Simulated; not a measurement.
# CO on Pd(111): change of the work function, part 3 of 5

Aim: the work function of Pd(111) at several coverages of CO (fcc site), and the dipole that each adsorbate carries.

Plane-wave DFT, PBE-D3(BJ), built-in PAW.

So far, work function, upper face (eV): step 2 (the clean slab) 5.25; step 3 (38 atoms, coverage 0.111 ML, cell 3x3) 5.73.

### 4. The covered slab, k-mesh 6×6×1, coverage 0.25 ML

System of this step: CO/Pd(111). The cell holds 18 atoms: 16 Pd, 1 C and 1 O. Cell: a = 5.501 Å, b = 5.501 Å, c = 27.369 Å, α = 90.0°, β = 90.0°, γ = 60.0°. Vacuum lies along c.

Another coverage, to see how the dipoles act on each other as their distance changes.

Input file input.yaml:

```yaml
crystal:
  lattice:
    - [5.5012907577, 0.0, 0.0]
    - [2.7506453788, 4.7642575497, 0.0]
    - [0.0, 0.0, 27.3685838625]
  atoms:
    - { symbol: Pd, position: [0.0, 0.0, 0.3288441976] }
    - { symbol: Pd, position: [0.1666666667, 0.1666666667, 0.4109051679] }
    - { symbol: Pd, position: [0.3333333333, 0.3333333333, 0.4928521143] }
    - { symbol: Pd, position: [0.0, 0.0, 0.5758164] }
    - { symbol: Pd, position: [0.0, 0.5, 0.3288441976] }
    - { symbol: Pd, position: [0.1666666667, 0.6666666667, 0.4109051679] }
    - { symbol: Pd, position: [0.3333333333, 0.8333333333, 0.4928521143] }
    - { symbol: Pd, position: [0.0, 0.5, 0.5758164] }
    - { symbol: Pd, position: [0.5, 0.0, 0.3288441976] }
    - { symbol: Pd, position: [0.6666666667, 0.1666666667, 0.4109051679] }
    - { symbol: Pd, position: [0.8333333333, 0.3333333333, 0.4928521143] }
    - { symbol: Pd, position: [0.5, 0.0, 0.5758164] }
    - { symbol: Pd, position: [0.5, 0.5, 0.3288441976] }
    - { symbol: Pd, position: [0.6666666667, 0.6666666667, 0.4109051679] }
    - { symbol: Pd, position: [0.8333333333, 0.8333333333, 0.4928521143] }
    - { symbol: Pd, position: [0.5, 0.5, 0.5758164] }
    - { symbol: C, position: [0.1666666667, 0.1666666667, 0.6287714391] }
    - { symbol: O, position: [0.1666666667, 0.1666666667, 0.6711558024] }
kpoints:
  mp_grid: { grid: [6, 6, 1] }
hamiltonian:
  xc: pbe
  dispersion: d3bj
scf:
  occupations: { method: fermi_dirac, width: 0.1 }
  convergence: { dr2_threshold: 1.0e-08 }
efield:
  axis: 3
  dipole_correction: true
  ramp_position: 0.97
  ramp_width: 0.06
relax:
  f_tol: 0.02
  max_steps: 60
  constraints: [{ sites: [0, 1, 4, 5, 8, 9, 12, 13] }]
output:
  bader: true
  dos: { projected: true, e_range: [-8, 4] }
  write_potential: true
  write_density: true
  volumetric_format: npy
  elf: true
```

The run is started by

```console
$ dft run input.yaml --threads 4 --pin off --max-ram 12288MiB --backend cpu --events-out ev --progress --plain --runs-dir out
```

Numbers of over 12 decimals in the logs are rounded to 6 here.

The log of the run:

```text
[...]
Crystal: 18 atoms, lattice volume = 717.319 Å³
Basis set: ecut = 420 eV, 13993 PW (Γ), exchange–correlation on 80×80×384 points (8 copies of the dense FFT grid, shifted against one another)
Bands: 179, of which v1, the nominal top of the filled ones, is band 149 counted from 1 (148 counted from 0)
Symmetry: 6 space group operations
[...]
k-points: 7 of 36 (time reversal used)
[...]
SCF iter   1: F=—  HF=-112388.469845 eV  |F-HF|=—  |Δ(HF+E_count)|=         —  Δρ=8.58e-3  dr2=3.10e0  ethr=1.77e-3  p=-0.170 e·Å  D=-4.30e-2 V/Å  ΔV_dip=1.18 eV  dr2_dipole=1.89e-1  V_vac-E_F(+/−)=6.08/4.90 eV  ⟨swp⟩=7.3  Hψ=5443  notcnv=0  defer=74
[...]
SCF iter  13: F=-112388.382585 eV  HF=-112388.382585 eV  |F-HF|=3.45e-8  |Δ(HF+E_count)|=   2.67e-8  Δρ=5.89e-7  dr2=5.56e-9  ethr=3.36e-12  p=-0.109 e·Å  D=-2.74e-2 V/Å  ΔV_dip=0.75 eV  dr2_dipole=2.87e-10  V_vac-E_F(+/−)=5.97/5.22 eV  ⟨swp⟩=16.1  Hψ=9748  notcnv=0
SCF 1 converged in 13 iterations: F = -112388.382585 eV  dr2 = 5.56e-9
[...]
relax step   1: F+E_penalty+E_count = -112388.38258469 eV  Δ(F+E_penalty+E_count) = +0.000e0 eV  max|allowed force component| = 2.046e0 eV/Å  Δτ_max = 0.0000 Å  (13 SCF iters, accepted)
[...]
SCF iter  12: F=-112388.453665 eV  HF=-112388.453665 eV  |F-HF|=9.65e-9  |Δ(HF+E_count)|=   1.74e-8  Δρ=4.85e-7  dr2=4.04e-9  ethr=3.36e-12  p=-0.126 e·Å  D=-3.17e-2 V/Å  ΔV_dip=0.87 eV  dr2_dipole=2.43e-11  V_vac-E_F(+/−)=6.09/5.22 eV  ⟨swp⟩=13.3  Hψ=8113  notcnv=0
SCF 2 converged in 12 iterations: F = -112388.453665 eV  dr2 = 4.04e-9
relax step   2: F+E_penalty+E_count = -112388.45366523 eV  Δ(F+E_penalty+E_count) = -7.108e-2 eV  max|allowed force component| = 1.094e0 eV/Å  Δτ_max = 0.0729 Å  (12 SCF iters, accepted)
SCF iter   1: F=—  HF=-112388.491030 eV  |F-HF|=—  |Δ(HF+E_count)|=         —  Δρ=5.03e-3  dr2=8.99e-2  ethr=2.97e-4  p=-0.126 e·Å  D=-3.17e-2 V/Å  ΔV_dip=0.87 eV  dr2_dipole=3.51e-3  V_vac-E_F(+/−)=6.09/5.22 eV  ⟨swp⟩=3.1  Hψ=3195  notcnv=0  defer=80
[...]
SCF iter  11: F=-112388.477674 eV  HF=-112388.477674 eV  |F-HF|=1.33e-8  |Δ(HF+E_count)|=   2.16e-8  Δρ=7.48e-7  dr2=7.90e-9  ethr=3.36e-12  p=-0.141 e·Å  D=-3.55e-2 V/Å  ΔV_dip=0.97 eV  dr2_dipole=3.12e-10  V_vac-E_F(+/−)=6.20/5.23 eV  ⟨swp⟩=12.1  Hψ=8805  notcnv=0
SCF 3 converged in 11 iterations: F = -112388.477674 eV  dr2 = 7.90e-9
relax step   3: F+E_penalty+E_count = -112388.47767415 eV  Δ(F+E_penalty+E_count) = -2.401e-2 eV  max|allowed force component| = 2.772e-1 eV/Å  Δτ_max = 0.0885 Å  (11 SCF iters, accepted)
[...]
relax step   4: F+E_penalty+E_count = -112388.47618667 eV  Δ(F+E_penalty+E_count) = +1.487e-3 eV  max|allowed force component| = 7.570e-1 eV/Å  Δτ_max = 0.0276 Å  (10 SCF iters, rejected (line search))
SCF iter   1: F=—  HF=-112388.479856 eV  |F-HF|=—  |Δ(HF+E_count)|=         —  Δρ=7.38e-4  dr2=2.76e-3  ethr=7.19e-6  p=-0.146 e·Å  D=-3.68e-2 V/Å  ΔV_dip=1.01 eV  dr2_dipole=1.78e-4  V_vac-E_F(+/−)=6.23/5.23 eV  ⟨swp⟩=3.0  Hψ=2237  notcnv=0  defer=85
[...]
SCF iter   9: F=-112388.480235 eV  HF=-112388.480235 eV  |F-HF|=1.56e-8  |Δ(HF+E_count)|=   2.47e-8  Δρ=4.40e-7  dr2=3.26e-9  ethr=3.36e-12  p=-0.140 e·Å  D=-3.54e-2 V/Å  ΔV_dip=0.97 eV  dr2_dipole=2.04e-10  V_vac-E_F(+/−)=6.19/5.23 eV  ⟨swp⟩=12.4  Hψ=8491  notcnv=0
SCF 5 converged in 9 iterations: F = -112388.480235 eV  dr2 = 3.26e-9
relax step   5: F+E_penalty+E_count = -112388.48023522 eV  Δ(F+E_penalty+E_count) = -2.561e-3 eV  max|allowed force component| = 6.018e-3 eV/Å  Δτ_max = 0.0138 Å  (9 SCF iters, accepted)
[...]
WARN: The output density's exchange-correlation potential varies sharply where the density is thin. Do not read a vacuum level from v_tot or v_xc, or from such a field of the output density. On a cell that repeats whose density bears no net charge and no dipole along the vacuum's axis use v_es (v_loc + v_h of the components); under efield.dipole_correction with no amplitude use v_es + v_field, which holds any externa [...]
SCF converged after 9 iterations
Free energy (F): -112388.480235 eV
[...]
Internal energy: -112387.520031 eV  (E = F + TS)
E sigma→0 (E₀):  -112388.000133 eV
Entropy (-TS):   -0.960204 eV (-53.345 meV/atom)
Fermi energy:    2.976753 eV
Dipole field:    D = -0.035366 V/Å  (p = -0.140194 e·Å, saw-weighted, corrected)
Work function:   Φ+ = 6.1934 eV   Φ− = 5.2255 eV
[...]
--- Forces (eV/Å), atoms counted from 1 ---
  atom   1  Pd    -0.00123594    -0.00071357    -0.12937506
  atom   2  Pd     0.00000000     0.00000000     0.13687241
  atom   3  Pd    -0.00015680    -0.00009053    -0.00031565
  atom   4  Pd    -0.00029982    -0.00017310    -0.00057852
  atom   5  Pd    -0.00000000     0.00142714    -0.12937506
  atom   6  Pd    -0.04405338     0.02543423     0.13665623
  atom   7  Pd    -0.00000000     0.00018106    -0.00031565
  atom   8  Pd    -0.00000000     0.00034620    -0.00057852
  atom   9  Pd     0.00123594    -0.00071357    -0.12937506
  atom  10  Pd     0.00000000    -0.05086846     0.13665623
  atom  11  Pd     0.00015680    -0.00009053    -0.00031565
  atom  12  Pd     0.00029982    -0.00017310    -0.00057852
  atom  13  Pd     0.00000000    -0.00000000    -0.16092810
  atom  14  Pd     0.04405338     0.02543423     0.13665623
  atom  15  Pd     0.00000000    -0.00000000    -0.00139996
  atom  16  Pd    -0.00000000     0.00000000     0.00099488
  atom  17  C     -0.00000000     0.00000000    -0.00072178
  atom  18  O     -0.00000000     0.00000000     0.00601794
  max |Σ_I F_I| component: 3.62e-6 eV/Å
--- Band table (eV; the first three rows and the last of 7) ---
  k-point 0: bands = [... 145 lower, 3.1058, 3.1568, 3.1719, 3.1719, 3.3105, 3.3130, 3.3130, 3.8490, ... 26 higher]
  k-point 1: bands = [... 145 lower, 2.9569, 2.9587, 2.9990, 3.0995, 3.1207, 3.1277, 3.2333, 3.6582, ... 26 higher]
  k-point 2: bands = [... 145 lower, 2.7020, 2.8328, 2.8611, 2.8840, 2.9472, 2.9776, 3.1190, 3.1192, ... 26 higher]
  k-point 6: bands = [... 145 lower, 2.6719, 2.7251, 2.7434, 2.7437, 2.7589, 2.7616, 2.8047, 2.8276, ... 26 higher]
--- Relaxed structure (5 steps of the walk, 4 accepted, 0 SCFs on fresh bases) ---
  F+E_penalty+E_count = -112388.48023522 eV   max|allowed force component| = 6.018e-3 eV/Å
  atoms:
    - { symbol: Pd, position: [-3.0839528465400098e-18, -3.08395284654001e-18, 0.328844] }
    - { symbol: Pd, position: [0.166667, 0.166667, 0.410905] }
    - { symbol: Pd, position: [0.333191, 0.333191, 0.492943] }
    - { symbol: Pd, position: [-0.00100748, -0.00100748, 0.578135] }
    - { symbol: Pd, position: [0.0, 0.5, 0.328844] }
    - { symbol: Pd, position: [0.166667, 0.666667, 0.410905] }
    - { symbol: Pd, position: [0.333191, 0.833617, 0.492943] }
    - { symbol: Pd, position: [-0.00100748, 0.502015, 0.578135] }
    - { symbol: Pd, position: [0.500000, -3.0839528465400098e-18, 0.328844] }
    - { symbol: Pd, position: [0.666667, 0.166667, 0.410905] }
    - { symbol: Pd, position: [0.833617, 0.333191, 0.492943] }
    - { symbol: Pd, position: [0.502015, -0.00100748, 0.578135] }
    - { symbol: Pd, position: [0.500000, 0.500000, 0.328844] }
    - { symbol: Pd, position: [0.666667, 0.666667, 0.410905] }
    - { symbol: Pd, position: [0.833333, 0.833333, 0.494173] }
    - { symbol: Pd, position: [0.500000, 0.500000, 0.575324] }
    - { symbol: C, position: [0.166667, 0.166667, 0.626269] }
    - { symbol: O, position: [0.166667, 0.166667, 0.669381] }
--- Bader charges: 18 sites ---
  site symbol  charge [e]  shift [e]
     0     Pd     -0.0307     0.0000
     1     Pd      0.0293     0.0000
     2     Pd      0.0205     0.0000
     3     Pd      0.0601     0.0023
     4     Pd     -0.0307     0.0000
     5     Pd      0.0322     0.0000
     6     Pd      0.0205     0.0000
     7     Pd      0.0601     0.0023
     8     Pd     -0.0307     0.0000
     9     Pd      0.0322     0.0000
    10     Pd      0.0205     0.0000
    11     Pd      0.0601     0.0023
    12     Pd     -0.0283     0.0000
    13     Pd      0.0322     0.0000
    14     Pd     -0.0358     0.0000
    15     Pd     -0.0121     0.0000
    16      C      0.8374     0.0020
    17      O     -1.0369     0.0049
  estimated error of the sums over rays = 5.4e-4 e
```

Wall time 2.4 min (4 threads of Arm Neoverse V2, shared host); peak memory 3 GiB; 9.5 min of CPU time.

The steps of the relaxation:

| step | energy less that of the first step (eV) | largest force component (eV/Å) |
| --- | --- | --- |
| 1 | 0.0000 | 2.0459 |
| 2 | -0.0711 | 1.0944 |
| 3 | -0.0951 | 0.2772 |
| 4 | -0.0936 | 0.7570 |
| 5 | -0.0976 | 0.0060 |

Relaxation step 4 was tried and not accepted.

Forces are held to the 6 operations that the run works with; a distortion that breaks them can't arise in this run.

The atoms that moved most (Å):

| atom | dx | dy | dz | length |
| --- | --- | --- | --- | --- |
| C17 | 0.000 | 0.000 | -0.068 | 0.068 |
| Pd8 | 0.000 | 0.010 | 0.063 | 0.064 |
| Pd12 | 0.008 | -0.005 | 0.063 | 0.064 |
| Pd4 | -0.008 | -0.005 | 0.063 | 0.064 |
| O18 | 0.000 | 0.000 | -0.049 | 0.049 |
| Pd15 | 0.000 | 0.000 | 0.036 | 0.036 |
| Pd16 | 0.000 | 0.000 | -0.013 | 0.013 |

Final coordinates:

```
Pd C O
1.0
     5.50129    0.00000    0.00000
     2.75065    4.76426    0.00000
     0.00000    0.00000   27.36858
Pd C O
16 1 1
Direct
  0.00000 0.00000 0.32884
  0.16667 0.16667 0.41091
  0.33319 0.33319 0.49294
  0.99899 0.99899 0.57813
  0.00000 0.50000 0.32884
  0.16667 0.66667 0.41091
  0.33319 0.83362 0.49294
  0.99899 0.50201 0.57813
  0.50000 0.00000 0.32884
  0.66667 0.16667 0.41091
  0.83362 0.33319 0.49294
  0.50201 0.99899 0.57813
  0.50000 0.50000 0.32884
  0.66667 0.66667 0.41091
  0.83333 0.83333 0.49417
  0.50000 0.50000 0.57532
  0.16667 0.16667 0.62627
  0.16667 0.16667 0.66938
```

This step gave:

```
energy at zero smearing        : -112388.0001 eV
work function, upper face      : 6.193 eV
work function, lower face      : 5.225 eV
dipole along the normal        : -0.1402 e·Å
step between the vacuum levels : 0.9679 eV
```

The density of states has structure finer than the step of the table below, so its rows give means over 0.25 eV, whole bins alone (the curve runs from -8 to 1.98 eV). Peaks (eV: height): -6.230: 83.3, -3.520: 59.6, -2.620: 78.3, -2.530: 61.5, -2.410: 69.4, -1.620: 59.1, -0.240: 59.7.

Density of states against energy, zero at the Fermi level; means over each step:

| energy (eV) | density of states (states/eV a cell) |
| --- | --- |
| -7.00 | 0 |
| -6.75 | 4.43 |
| -6.50 | 5.22 |
| -6.25 | 16.7 |
| -6.00 | 1.28 |
| -5.75 | 1.22 |
| -5.50 | 1.64 |
| -5.25 | 3.34 |
| -5.00 | 8.87 |
| -4.75 | 22.0 |
| -4.50 | 31.8 |
| -4.25 | 34.6 |
| -4.00 | 29.7 |
| -3.75 | 24.2 |
| -3.50 | 26.3 |
| -3.25 | 25.5 |
| -3.00 | 28.6 |
| -2.75 | 33.5 |
| -2.50 | 51.9 |
| -2.25 | 40.8 |
| -2.00 | 28.8 |
| -1.75 | 27.3 |
| -1.50 | 31.4 |
| -1.25 | 31.7 |
| -1.00 | 37.0 |
| -0.75 | 35.1 |
| -0.50 | 28.0 |
| -0.25 | 46.9 |
| 0.00 | 30.7 |
| 0.25 | 11.2 |
| 0.50 | 2.97 |
| 0.75 | 4.28 |
| 1.00 | 4.90 |
| 1.25 | 6.24 |
| 1.50 | 4.61 |
| 1.75 | 3.12 |

Projected DOS per atom over height of the atomic layer and energy from the Fermi level. Layers: Pd4 Pd4 Pd4 Pd4 C O from below.

Ten even steps from '0' (0.00 states/eV) to '9' (4.95 states/eV), each cell a mean:
```
000000
000000
000000
000000
444200
433300
533400
423400
422400
544401
444401
223300
322300
344300
144100
011000
000000
000000
000079
000002
000000
000000
```
Columns: height of the atomic layer (Å) from 9 to 18.3 (not evenly spaced); rows upwards: energy from the Fermi level (eV) from -7.96 to 1.95.

ELF in the ca plane at fractional y = 0.167, with atoms of Pd and C and O within 0.2 Å of it. It is the smooth field of the valence electrons, not physical close to the nuclei.

Ten even steps from '0' (0.00) to '9' (0.86), each cell a mean:
```
22222222234432224433321245320000000000000000
22222222234432224442210011100000000000000000
22234432223322222332110000000000000000000000
22355552222221122222110000000000000000000000
22453453222221122222110000000000000000000000
22454553222221122222110000000000000000000000
22245542222222122222110000000000000000000000
22223322234432223432210000000000000000000000
32222222234432224442210123210000000000000000
22223322234432223333543567531000000000000000
22245542222221122236867899851000000000000000
22454553222211111258538779962000000000000000
22453453222211111258429669962000000000000000
22355552222221112248758889962000000000000000
22234432223322223324655788741000000000000000
```
Columns run along c (16.0 Å, from fractional 0.36 to 0.94 of the cell), rows up along a (5.5 Å). Atoms in or near the plane, at fractional coordinates: Pd at (0.41, 0.17), Pd at (0.41, 0.67), C at (0.63, 0.17), O at (0.67, 0.17).

Electrostatic potential energy in the ca plane at fractional y = 0.167, with atoms of Pd and C and O within 0.2 Å of it. With pseudopotentials it is smooth inside the atoms' cores, unlike the true potential.

Ten even steps from '0' (-45 eV) to '9' (9 eV), each cell a mean:
```
79988899874478885468899999999999999999999999
89988889875478885468999999999999999999999999
89864578887789987778999999999999999999999999
98620037988899998889999999999999999999999999
98500016899999999999999999999999999999999999
98510027999999999899999999999999999999999999
88742258988889988789999999999999999999999999
89987789875578986568999999999999999999999999
79998899864468875458999999999999999999999999
89887789875578986568889999999999999999999999
88742258888889998787557658999999999999999999
98510027999999999885002103899999999999999999
98500016899999999884000002899999999999999999
98620037998899998886225325999999999999999999
89864578887789987678778889999999999999999999
```
Columns run along c (16.0 Å, from fractional 0.36 to 0.94 of the cell; values clipped at the 3rd and 97th percentile), rows up along a (5.5 Å). Atoms in or near the plane, at fractional coordinates: Pd at (0.41, 0.17), Pd at (0.41, 0.67), C at (0.63, 0.17), O at (0.67, 0.17).

Valence density in the ca plane at fractional y = 0.167, with atoms of Pd and C and O within 0.2 Å of it. It is the smooth field of the valence electrons, not physical close to the nuclei.

Ten steps, logarithmic in the rise over the least value, from '0' (0 e/Å³) to '9' (13 e/Å³), each cell a mean:
```
32222222245542235553211110000000000000000000
32223222245542235543100000000000000000000000
22346542234432223432100000000000000000000000
22479863222221122221100000000000000000000000
22589984222211112211000000000000000000000000
22589974222221112221000000000000000000000000
22367753223322123332100000000000000000000000
32234322235532234542100000000000000000000000
32222222245542235653210000000000000000000000
32234432235532234543222221000000000000000000
22367753223322123334444554200000000000000000
22589974222221112234556786310000000000000000
22589984222211112235556887410000000000000000
22479863222221122334555675300000000000000000
22345542234432223443333332100000000000000000
```
Columns run along c (16.0 Å, from fractional 0.36 to 0.94 of the cell), rows up along a (5.5 Å). Atoms in or near the plane, at fractional coordinates: Pd at (0.41, 0.17), Pd at (0.41, 0.67), C at (0.63, 0.17), O at (0.67, 0.17).

The relaxation took 5 steps and lowered the energy by 0.098 eV; the largest force on the free atoms ends at 0.0060 eV/Å.

By hand: a sheet of dipoles makes a step −p/(ε₀A) in the electron's potential. With e/ε₀ = 180.95 V·Å, p = -0.1402 e·Å and A = 26.21 Å², that is −180.95 × (-0.1402) / 26.21 = +0.968 eV, and the two vacuum levels of the run differ by +0.968 eV.

The covered face has 6.19 eV, +0.94 eV against the clean one; the bare back face has moved by -0.02 eV, a measure of how thin the slab is.

### 5. The covered slab, k-mesh 6×6×1, coverage 0.5 ML

System of this step: CO/Pd(111). The cell holds 20 atoms: 16 Pd, 2 C and 2 O. Cell: a = 5.501 Å, b = 5.501 Å, c = 27.369 Å, α = 90.0°, β = 90.0°, γ = 60.0°. Vacuum lies along c.

Another coverage, to see how the dipoles act on each other as their distance changes.

input.yaml, as its differences from that of step 4:

```diff
@@ -23,3 +23,5 @@
     - { symbol: C, position: [0.1666666667, 0.1666666667, 0.6287714391] }
+    - { symbol: C, position: [0.6666666667, 0.1666666667, 0.6287714391] }
     - { symbol: O, position: [0.1666666667, 0.1666666667, 0.6711558024] }
+    - { symbol: O, position: [0.6666666667, 0.1666666667, 0.6711558024] }
 kpoints:
@@ -47,2 +49 @@
   volumetric_format: npy
-  elf: true
```

The log of the run:

```text
[...]
Crystal: 20 atoms, lattice volume = 717.319 Å³
Basis set: ecut = 420 eV, 13993 PW (Γ), exchange–correlation on 80×80×384 points (8 copies of the dense FFT grid, shifted against one another)
Bands: 185, of which v1, the nominal top of the filled ones, is band 154 counted from 1 (153 counted from 0)
Symmetry: 4 space group operations
[...]
2     Pd      0.0063     0.0000
     3     Pd      0.1369     0.0046
     4     Pd     -0.0284     0.0000
     5     Pd      0.0289     0.0000
     6     Pd     -0.0434     0.0000
     7     Pd      0.0585     0.0023
[...]
16      C      0.8670     0.0018
    17      C      0.8670     0.0018
    18      O     -1.0245     0.0050
    19      O     -1.0245     0.0050
  estimated error of the sums over rays = 5.2e-4 e
[key lines of the parts left out:]
SCF converged after 8 iterations
Free energy (F): -113206.588849 eV
Fermi energy:    3.175169 eV
Dipole field:    D = -0.048408 V/Å  (p = -0.191895 e·Å, saw-weighted, corrected)
Work function:   Φ+ = 6.5353 eV   Φ− = 5.2105 eV
```

Elapsed: 4.6 min, on 4 threads; peak memory 3.6 GiB.

Relaxation path:

| step | energy less that of the first step (eV) | largest force component (eV/Å) |
| --- | --- | --- |
| 1 | 0.0000 | 1.5226 |
| 2 | -0.1046 | 0.7984 |
| 3 | -0.1419 | 0.1746 |
| 4 | -0.1457 | 0.1401 |
| 5 | -0.1461 | 0.0072 |

Forces are held to the 4 operations that the run works with; a distortion that breaks them can't arise in this run.

The atoms that moved most (Å):

| atom | dx | dy | dz | length |
| --- | --- | --- | --- | --- |
| Pd4 | 0.000 | -0.030 | 0.105 | 0.109 |
| Pd12 | 0.000 | -0.030 | 0.105 | 0.109 |
| O19 | 0.000 | 0.103 | -0.009 | 0.103 |
| O20 | 0.000 | 0.103 | -0.009 | 0.103 |
| C17 | 0.000 | 0.063 | -0.021 | 0.067 |
| C18 | 0.000 | 0.063 | -0.021 | 0.067 |
| Pd16 | 0.000 | -0.018 | 0.040 | 0.044 |
| Pd8 | 0.000 | -0.018 | 0.040 | 0.044 |

The relaxed structure:

```xyz
20
Lattice="5.5013 0.0000 0.0000 2.7506 4.7643 0.0000 0.0000 0.0000 27.3686" Properties=species:S:1:pos:R:3
Pd    0.0000    0.0000    9.0000
Pd    1.3753    0.7940   11.2459
Pd    2.7506    1.5809   13.4855
Pd    0.0000   -0.0302   15.8640
Pd    1.3753    2.3821    9.0000
Pd    2.7506    3.1762   11.2459
Pd    4.1260    3.9650   13.5296
Pd    1.3753    2.3639   15.7988
Pd    2.7506    0.0000    9.0000
Pd    4.1260    0.7940   11.2459
Pd    5.5013    1.5809   13.4855
Pd    2.7506   -0.0302   15.8640
Pd    4.1260    2.3821    9.0000
Pd    5.5013    3.1762   11.2459
Pd    6.8766    3.9650   13.5296
Pd    4.1260    2.3639   15.7988
C     1.3753    0.8572   17.1878
C     4.1260    0.8572   17.1878
O     1.3753    0.8970   18.3597
O     4.1260    0.8970   18.3597
```

The relaxation took 5 steps and lowered the energy by 0.15 eV; the largest force on the free atoms ends at 0.0072 eV/Å.

The covered face has 6.54 eV, +1.29 eV against the clean one; the bare back face has moved by -0.03 eV, a measure of how thin the slab is.

(Part 3 of 5 ends here.)

[Logs are printed without paths, hosts, clocks, repeated set-up lines and the standing remarks that a program may print on its own settings, such as how far it seeks lower states.]

[Hosts, paths, dates, database ids (printed as entryN), source tags and the programs' standing remarks are cut or masked in the printed files.]

[Maps of the electrostatic potential energy from the program leave out the sawtooth potential of an applied field or a dipole correction, so their vacuum need not be flat; planar profiles and work functions include it.]
